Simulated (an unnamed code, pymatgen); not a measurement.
## Powder indexing, worked

Radiation: Cu Kα1 X-rays, λ = 1.54056 Å. One phase. It contains Se, As, Cu and Co. Its calculated density is 6.70 g/cm³.

The pattern is calculated, not measured: kinematic powder X-ray diffraction, neutral independent atoms without anomalous dispersion, Lorentz-polarisation factor of an unpolarised beam without monochromator (pymatgen; isotropic B of 0.66 Å² (Se), 0.67 Å² (As), 0.59 Å² (Cu) and 0.66 Å² (Co)). Listed are lines of intensity 0.5 or more between 0° and 45°.

| 2θ (°) | d (Å) | I |
| --- | --- | --- |
| 15.139 | 5.8476 | 0.9 |
| 23.277 | 3.8183 | 4.8 |
| 23.872 | 3.7243 | 14.8 |
| 28.539 | 3.1251 | 16.2 |
| 30.183 | 2.9586 | 100.0 |
| 30.550 | 2.9238 | 13.3 |
| 33.716 | 2.6562 | 75.5 |
| 34.142 | 2.6239 | 58.8 |
| 35.257 | 2.5435 | 46.4 |
| 36.074 | 2.4878 | 61.6 |
| 36.397 | 2.4664 | 9.4 |
| 39.251 | 2.2934 | 4.3 |
| 39.252 | 2.2933 | 12.4 |
| 39.999 | 2.2522 | 3.9 |
| 43.133 | 2.0956 | 10.4 |
| 43.825 | 2.0640 | 10.9 |

Q: What are the crystal system, the lattice parameters and the possible space groups?

A cell with monoclinic axes accounts for every line: 1/d² = h²a*² + k²b*² + l²c*² + 2hl a*c* cos β*. Least squares over the listed lines gives a*² = 0.041098, b*² = 0.073149, c*² = 0.029245 and 2a*c* cos β* = 0.001751 Å⁻².

```
2θ (°)  1/d² obs     hkl  1/d² calc
15.139   0.02925     001    0.02924
23.277   0.06859  1 0 -1    0.06859
23.872   0.07209     101    0.07209
28.539   0.10239     011    0.10239
30.183   0.11425     110    0.11425
30.550   0.11698     002    0.11698
33.716   0.14174  1 1 -1    0.14174
34.142   0.14524     111    0.14524
35.257   0.15458  1 0 -2    0.15458
36.074   0.16158     102    0.16158
36.397   0.16439     200    0.16439
39.251   0.19013     012    0.19013
39.252   0.19014  2 0 -1    0.19014
39.999   0.19714     201    0.19714
43.133   0.22772  1 1 -2    0.22772
43.825   0.23473     112    0.23473
```

Cell: a = 4.9343 Å, b = 3.6974 Å, c = 5.8494 Å, β = 91.45°; volume 106.7 Å³. Other choices of a and c in the same plane describe the same lattice.

In the true structure no condition holds for general hkl: the lattice is primitive. The space group sets no further condition on zones or rows. Absences alone leave P2, Pm and P2/m; intensities must choose among them. The listed lines don't settle it: they also obey conditions that the true group lacks (for one, 0k0: k=2n), since the lines that break them are weak, overlapped or out of range. Groups such as P2_1 and P2_1/m, each with conditions of its own, can't be excluded from this list.

The cell's mass is ρV/1.6605 = 430 u, which 1 × CoCuAs2Se2 (430.24 u each) matches.

The structure behind the pattern is CoCuAs2Se2 in P2/m (no. 10):

| site | atom | x | y | z |
| --- | --- | --- | --- | --- |
| 2m | Se | 0.8048 | 0 | 0.3562 |
| 2n | As | 0.2899 | 1/2 | 0.1133 |
| 1h | Cu | 1/2 | 1/2 | 1/2 |
| 1a | Co | 0 | 0 | 0 |

A made-up structure: cell and coordinates come from a PBE relaxation of a made-up starting structure.

Measured cost of the runs behind these results (CoCuAs2Se2), all on 4 threads of AMD EPYC 7B13 (Zen 3), shared host:

| program | run | level | atoms | k-mesh | cutoff | wall time |
| --- | --- | --- | --- | --- | --- | --- |
| pymatgen | X-ray powder pattern | – | – | – | – | 1.9 s |
| unnamed code | cell relaxation | PBE, spin-polarised | 6 | 5×7×5 | 420 eV | 1.7 min |

[Logs are printed without paths, hosts, clocks, repeated set-up lines and the standing remarks that a program may print on its own settings, such as how far it seeks lower states.]

[A formula made up here can match a known compound.]
